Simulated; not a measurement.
**Changing one interface of Ag/SiC/Ag**

The clean Ag/SiC/Ag junction against two with a changed interface. Both electrodes are Ag fcc(111); the barrier is SiC wurtzite(0001) (whole bilayers). In the first transport cell, after relaxation, the nearest pair of electrode and barrier is Ag–C at 2.20 Å, along the normal, at the lower face and Ag–Si at 2.84 Å, at a slant, at the upper one. Added layers are forced onto the same net, whatever their own spacing. All share a net of side 2.934 Å, which strains the lower electrode by +0.0 % and the barrier by -5.1 %, against typed lattice constants near PBE's. The first steps treat the bulk electrodes alone.

Calculated with an electronic-structure code; PBE DFT, plane waves, PAW files, in the first sound run; inputs show where later runs differ.

## (1) Starting point

It takes space group Fm-3m (No. 225, cubic). Conventional cell: a = 4.150 Å, b = 4.150 Å, c = 4.150 Å, α = 90.00°, β = 90.00°, γ = 90.00°. Nearest to Ag lie 12 Ag at 2.93 Å.

## (2) The strained electrode

The electrode is held to the junction's net and relaxed along the normal; its spacing is used for the ideal lead layers.

Input file input.yaml:

```yaml
crystal:
  lattice:
    - [2.934, 0.0, 0.0]
    - [-1.467, 2.5409185347, 0.0]
    - [0.0, 0.0, 7.1888564137]
  atoms:
    - { symbol: Ag, position: [0.0, 0.0, 0.0] }
    - { symbol: Ag, position: [0.3333333333, 0.6666666667, 0.3333333333] }
    - { symbol: Ag, position: [0.6666666667, 0.3333333333, 0.6666666667] }
kpoints:
  mp_grid: { grid: [18, 18, 4] }
scf:
  occupations: { method: fermi_dirac, width: 0.1 }
  max_iter: 150
hamiltonian:
  xc: pbe
relax:
  f_tol: 0.01
  max_steps: 40
  cell: { fix: [a, b, angles] }
```

On the command line:

```console
dft run input.yaml --threads 4 --pin off --max-ram 12288MiB --backend cpu --events-out ev --progress --plain --runs-dir out
```

Numbers of over 12 decimals in the logs are rounded to 6 here.

Log:

```text
Engine: dft, aarch64-unknown-linux-gnu
Pseudopotentials: kind: paw
Pseudopotential: Ag, paw, valence charge 19, recommended cutoff 420 eV (normal), Ag.paw
Functional definition: PBE
  parameter kappa = 0.804
  parameter beta = 0.066725
  exchange = pbe_x(kappa = kappa, mu = beta*pi^2/3)
  correlation = pbe_c(beta = beta)
Crystal: 3 atoms, lattice volume = 53.593 Å³
Basis set: ecut = 420 eV, 1033 PW (Γ), exchange–correlation on 40×40×100 points (8 copies of the dense FFT grid, shifted against one another)
Bands: 35, of which v1, the nominal top of the filled ones, is band 29 counted from 1 (28 counted from 0)
Symmetry: 36 space group operations
Space group: R-3m (ITA 166), of the structure as read, at distance tolerance 3.8e-5 Å
k-points: 138 of 1296
Non-local potential: Ag, projectors of the file, l = 0: 3, l = 1: 2, l = 2: 2, l = 3: 1
PAW form: soft (Blöchl's): semilocal exchange-correlation on the pseudo side does not see the compensation charge
PAW one-centre angular grid: Ag, 590 points (default); XC on 64 Gauss nodes
Initial density: superposition of atomic densities (neutral atoms: chi_scale 0, normalization atom), corrected by the library's trained network
Initial wavefunctions: pseudopotential atomic-orbital guess
Functional: x = pbe(κ = 0.804, μ = 0.219515), c = pbe(β = 0.066725)
SCF iter   1: F=—  HF=-22771.672486 eV  |F-HF|=—  |Δ(HF+E_count)|=         —  Δρ=7.82e-4  dr2=5.73e-5  ethr=1.77e-3  ⟨swp⟩=5.4  Hψ=16288  notcnv=0  defer=41
preconditioner: auto → Kerker (q_TF=auto, 2.756 Å⁻¹)  [metal: Δε(μ)=0.009 eV  Ē_g=11.359 eV  σ=0.100 eV  W_gap=0.02  n_scr=24 (ndim 8)  ℏωp=29.1 eV  f_vac=0.000  D(μ)=0.87/eV (n_scr^D=2)]
SCF iter   2: F=—  HF=-22771.673611 eV  |F-HF|=—  |Δ(HF+E_count)|=   1.13e-3  Δρ=4.30e-4  dr2=1.45e-5  ethr=1.00e-7  ⟨swp⟩=3.0  Hψ=12097  notcnv=0  defer=49
SCF iter   3: F=—  HF=-22771.673721 eV  |F-HF|=—  |Δ(HF+E_count)|=   1.09e-4  Δρ=8.26e-5  dr2=7.68e-7  ethr=2.54e-8  ⟨swp⟩=2.0  Hψ=6988  notcnv=0  defer=49
iter 4 did not close the SCF: its close was put off for the readings that it lacked (scf_convergence_deferred on its scf_iter line)
SCF iter   4: F=-22771.673725 eV  HF=-22771.673725 eV  |F-HF|=4.77e-8  |Δ(HF+E_count)|=   4.16e-6  Δρ=1.15e-5  dr2=2.03e-8  ethr=1.35e-9  ⟨swp⟩=2.0  Hψ=6992  notcnv=0  defer=49
iter 5 did not close the SCF: its close was put off for the readings that it lacked (scf_convergence_deferred on its scf_iter line)
SCF iter   5: F=-22771.673725 eV  HF=-22771.673725 eV  |F-HF|=1.86e-10  |Δ(HF+E_count)|=   5.22e-8  Δρ=1.91e-6  dr2=1.75e-9  ethr=3.56e-11  ⟨swp⟩=2.1  Hψ=6990  notcnv=0  defer=49
SCF iter   6: F=-22771.673725 eV  HF=-22771.673725 eV  |F-HF|=2.91e-11  |Δ(HF+E_count)|=  3.75e-10  Δρ=5.29e-7  dr2=1.31e-10  ethr=3.07e-12  ⟨swp⟩=1.2  Hψ=12238  notcnv=0
SCF 1 converged in 6 iterations: F = -22771.673725 eV  dr2 = 1.31e-10
  greatest PAW one-centre occupation: 1.000 electrons in one spin orbital (limit 2), on the Ag atom at site 2 (counted from 0), in its partial waves of l = 0
relax step   1: F+E_penalty+E_count = -22771.67372511 eV  Δ(F+E_penalty+E_count) = +0.000e0 eV  max|allowed force component| = 3.321e-27 eV/Å  Δτ_max = 0.0000 Å  P = -0.089 GPa  Ω = 53.593 Å³  fix = [a, b, alpha, beta, gamma]  reactions: a -0.020, b -0.020 GPa  (6 SCF iters, dr2 threshold 1.00e-7 eV, accepted)
Crystal: 3 atoms, lattice volume = 53.482 Å³
Basis set: ecut = 420 eV, 1031 PW (Γ), exchange–correlation on 40×40×100 points (8 copies of the dense FFT grid, shifted against one another)
Initial density: handed on by an earlier stage of this run
Initial wavefunctions: those handed on with the density
iter 1 solved again at ethr=5.04e-8 eV; its pass at ethr=3.10e-3 eV (dr2=2.87e-5 eV) is discarded
SCF iter   1: F=—  HF=-22771.673827 eV  |F-HF|=—  |Δ(HF+E_count)|=         —  Δρ=2.10e-4  dr2=2.51e-5  ethr=5.04e-8  ⟨swp⟩=2.1  Hψ=20569  notcnv=0
preconditioner: auto → Kerker (q_TF=auto, 2.757 Å⁻¹)  [metal: Δε(μ)=0.003 eV  Ē_g=11.374 eV  σ=0.100 eV  W_gap=0.01  n_scr=24 (ndim 8)  ℏωp=29.2 eV  f_vac=0.000  D(μ)=0.87/eV (n_scr^D=2)]
SCF iter   2: F=—  HF=-22771.673821 eV  |F-HF|=—  |Δ(HF+E_count)|=   6.40e-6  Δρ=8.66e-5  dr2=3.45e-6  ethr=4.40e-8  ⟨swp⟩=2.4  Hψ=7178  notcnv=0
SCF iter   3: F=—  HF=-22771.673820 eV  |F-HF|=—  |Δ(HF+E_count)|=   6.97e-7  Δρ=3.62e-5  dr2=5.10e-7  ethr=6.05e-9  ⟨swp⟩=1.5  Hψ=5124  notcnv=0
SCF iter   4: F=-22771.673820 eV  HF=-22771.673820 eV  |F-HF|=1.08e-9  |Δ(HF+E_count)|=   2.36e-8  Δρ=7.89e-6  dr2=1.78e-8  ethr=2.26e-10  ⟨swp⟩=4.0  Hψ=15345  notcnv=0
SCF 2 converged in 4 iterations: F = -22771.673820 eV  dr2 = 1.78e-8
relax step   2: F+E_penalty+E_count = -22771.67382001 eV  Δ(F+E_penalty+E_count) = -9.490e-5 eV  max|allowed force component| = 4.622e-27 eV/Å  Δτ_max = 0.0000 Å  P = +0.100 GPa  Ω = 53.482 Å³  energy of the carried Pulay correction = +4.474e-5 eV  fix = [a, b, alpha, beta, gamma]  reactions: a +0.108, b +0.108 GPa  (4 SCF iters, dr2 threshold 1.29e-7 eV, accepted)
Crystal: 3 atoms, lattice volume = 53.512 Å³
iter 1 solved again at ethr=3.71e-9 eV; its pass at ethr=3.10e-3 eV (dr2=2.12e-6 eV) is discarded
SCF iter   1: F=—  HF=-22771.673817 eV  |F-HF|=—  |Δ(HF+E_count)|=         —  Δρ=6.03e-5  dr2=1.96e-6  ethr=3.71e-9  ⟨swp⟩=2.1  Hψ=20360  notcnv=0
preconditioner: auto → Kerker (q_TF=auto, 2.757 Å⁻¹)  [metal: Δε(μ)=0.005 eV  Ē_g=11.372 eV  σ=0.100 eV  W_gap=0.01  n_scr=24 (ndim 8)  ℏωp=29.2 eV  f_vac=0.000  D(μ)=0.87/eV (n_scr^D=2)]
SCF iter   2: F=—  HF=-22771.673816 eV  |F-HF|=—  |Δ(HF+E_count)|=   8.04e-7  Δρ=2.23e-5  dr2=2.24e-7  ethr=3.44e-9  ⟨swp⟩=2.4  Hψ=7312  notcnv=0
SCF iter   3: F=—  HF=-22771.673816 eV  |F-HF|=—  |Δ(HF+E_count)|=   5.58e-8  Δρ=9.20e-6  dr2=3.02e-8  ethr=3.93e-10  ⟨swp⟩=2.1  Hψ=5963  notcnv=0
SCF iter   4: F=-22771.673816 eV  HF=-22771.673816 eV  |F-HF|=1.02e-10  |Δ(HF+E_count)|=  1.13e-10  Δρ=2.04e-6  dr2=1.04e-9  ethr=3.04e-11  ⟨swp⟩=3.7  Hψ=14015  notcnv=0
SCF 3 converged in 4 iterations: F = -22771.673816 eV  dr2 = 1.04e-9
relax step   3: F+E_penalty+E_count = -22771.67381566 eV  Δ(F+E_penalty+E_count) = +4.345e-6 eV  max|allowed force component| = 5.170e-27 eV/Å  Δτ_max = 0.0000 Å  P = +0.049 GPa  Ω = 53.512 Å³  energy of the carried Pulay correction = +3.272e-5 eV  fix = [a, b, alpha, beta, gamma]  reactions: a +0.073, b +0.073 GPa  (4 SCF iters, dr2 threshold 1.73e-8 eV, accepted)
Basis set: ecut = 420 eV, 1031 PW (Γ), exchange–correlation on 40×40×96 points (8 copies of the dense FFT grid, shifted against one another)
Initial wavefunctions: pseudopotential atomic-orbital guess (no wavefunctions were taken with the density)
iter 1 solved again at ethr=6.04e-10 eV; its pass at ethr=3.10e-3 eV (dr2=3.44e-7 eV) is discarded
SCF iter   1: F=—  HF=-22771.673843 eV  |F-HF|=—  |Δ(HF+E_count)|=         —  Δρ=4.86e-6  dr2=2.13e-9  ethr=6.04e-10  ⟨swp⟩=4.0  Hψ=32717  notcnv=0
preconditioner: auto → Kerker (q_TF=auto, 2.757 Å⁻¹)  [metal: Δε(μ)=0.005 eV  Ē_g=11.371 eV  σ=0.100 eV  W_gap=0.01  n_scr=24 (ndim 8)  ℏωp=29.2 eV  f_vac=0.000  D(μ)=0.87/eV (n_scr^D=2)]
SCF iter   2: F=—  HF=-22771.673783 eV  |F-HF|=—  |Δ(HF+E_count)|=   6.04e-5  Δρ=3.00e-6  dr2=9.56e-10  ethr=3.74e-12  ⟨swp⟩=2.0  Hψ=8797  notcnv=0
SCF iter   3: F=—  HF=-22771.673783 eV  |F-HF|=—  |Δ(HF+E_count)|=   1.01e-9  Δρ=6.01e-7  dr2=1.25e-10  ethr=1.68e-12  ⟨swp⟩=2.0  Hψ=7076  notcnv=0
SCF iter   4: F=-22771.673783 eV  HF=-22771.673783 eV  |F-HF|=1.09e-11  |Δ(HF+E_count)|=  3.64e-12  Δρ=1.93e-7  dr2=1.53e-11  ethr=1.00e-12  ⟨swp⟩=4.0  Hψ=20336  notcnv=0
SCF 4 converged in 4 iterations: F = -22771.673783 eV  dr2 = 1.53e-11
relax step   4: F+E_penalty+E_count = -22771.67378275 eV  Δ(F+E_penalty+E_count) = +3.291e-5 eV  max|allowed force component| = 1.125e-28 eV/Å  Δτ_max = 0.0000 Å  P = +0.049 GPa  Ω = 53.512 Å³  fix = [a, b, alpha, beta, gamma]  reactions: a +0.073, b +0.073 GPa  stress off target by 1.32e-4 GPa on what of the cell is left free  SCF on the basis re-selected at this cell (its energy is not comparable with the rows above)  (4 SCF iters)
basis re-selected at this cell: Δ(F+E_penalty+E_count) = +3.291e-5 eV, ΔP = +0.001 GPa vs the last step (what re-selecting the basis moved, of the pressure what is left beyond the Pulay correction that the steps carried, after the strain that the cell walked since its last selection, with what the two solves' SCF thresholds leave and, on support functions, any second-order correction that the steps lacked; it is no measure of the basis error at this ecutwfc). The dense FFT grid was sized anew with the basis: this SCF ran on 20×20×48 points, the steps before it on 20×20×50, so part of this shift can come from that change (see relax.cell in the input reference). [rest of the remark cut]
SCF converged after 4 iterations
Free energy (F): -22771.673783 eV
Harris-Foulkes:  -22771.673783 eV  (|F-HF|=1.09e-11)
Internal energy: -22771.645600 eV  (E = F + TS)
E sigma→0 (E₀):  -22771.659692 eV
Entropy (-TS):   -0.028182 eV (-9.394 meV/atom)
Fermi energy:    16.370244 eV
--- Per-component energies (eV) ---
  E_band       = -751.943401
  E_kinetic    = 1580.948034
  E_local      = -6791.734082  (includes V_loc(G=0)·N_el)
  E_nonlocal   = 240.121739
  E_hartree    = 3078.692217
  E_xc         = -554.176684
  E_vxc        = -704.101746  (∫ρ·V_xc dr)
  E_paw        = -11706.045649  (= ΣΔE_a)
  E_vpaw       = -1234.562429  (= ΣTr[D̂ρ^β])
  E_aug_tail   = 0.000985  (compensation charges beyond the density's cutoff)
  E_ewald      = -8619.452160
  E_smearing   = -0.028182  (= −TS)
  E_closure    = 0.000000  (closes the sum)
  Σ components = -22771.673783   (vs F -22771.673783, Δ=0.00e0)
--- Forces (eV/Å), atoms counted from 1 ---
  atom   1  Ag     0.00000000    -0.00000000    -0.00000000
  atom   2  Ag    -0.00000000     0.00000000     0.00000000
  atom   3  Ag    -0.00000000    -0.00000000     0.00000000
  max |Σ_I F_I| component: 1.00e-28 eV/Å
--- Stress (GPa, compression-positive) ---
        0.073464      -0.000000       0.000000
       -0.000000       0.073464       0.000000
        0.000000       0.000000       0.000132
  P = ⅓ Tr σ = 0.0490 GPa (0.490 kbar)
--- Relaxed structure (3 steps of the walk, 3 accepted, 1 SCFs on fresh bases) ---
  F+E_penalty+E_count = -22771.67378275 eV   max|allowed force component| = 1.125e-28 eV/Å   (the final SCF, on the basis selected at the relaxed cell)
  cell:  # Å, volume = 53.5121 Å³
    - [2.934000, 0, 0]
    - [-1.467000, 2.540919, 0]
    - [0, 0, 7.177955]
  atoms:
    - { symbol: Ag, position: [0, 0, 0] }
    - { symbol: Ag, position: [0.333333, 0.666667, 0.333333] }
    - { symbol: Ag, position: [0.666667, 0.333333, 0.666667] }
```

Run time: 9.6 s. Hardware: 4 threads of Arm Neoverse V1, shared host; peak memory 0.47 GiB.

Step by step:

```tsv
step	energy less that of the first step (eV)	largest force component (eV/Å)	pressure (GPa)	volume (Å³)
1	0.0000	0.0000	-0.09	53.59
2	-0.0001	0.0000	0.10	53.48
3	-0.0001	0.0000	0.05	53.51
4*	-0.0001	0.0000	0.05	53.51
```

Relaxation steps marked * repeat the geometry before them on a plane-wave basis chosen anew for their cell, so energy and pressure can jump there.

The run keeps the 36 symmetry operations that it works with, so distortions that break them were not tested.

```tsv
cell as run	before	after	change
a (Å)	2.934	2.934	-0.0 %
b (Å)	2.934	2.934	-0.0 %
c (Å)	7.189	7.178	-0.2 %
volume (Å³/atom)	17.86	17.84	-0.2 %
```

The relaxed structure:

```xyz
3
Lattice="2.9340 0.0000 0.0000 -1.4670 2.5409 0.0000 0.0000 0.0000 7.1780" Properties=species:S:1:pos:R:3 pbc="T T T"
Ag    0.0000    0.0000    0.0000
Ag    0.0000    1.6939    2.3927
Ag    1.4670    0.8470    4.7853
```

This step gave:

```
free energy  : -22771.6738 eV
Fermi energy : 16.37 eV
pressure     : 0.04902 GPa
```

The cell shrank by 0.2 % in volume.

[end of part 1 of 7]

[Logs are printed without paths, hosts, clocks, repeated set-up lines and the standing remarks that a program may print on its own settings, such as how far it seeks lower states.]

[Hosts, paths, dates, database ids (printed as entryN), source tags and the programs' standing remarks are cut or masked in the printed files.]
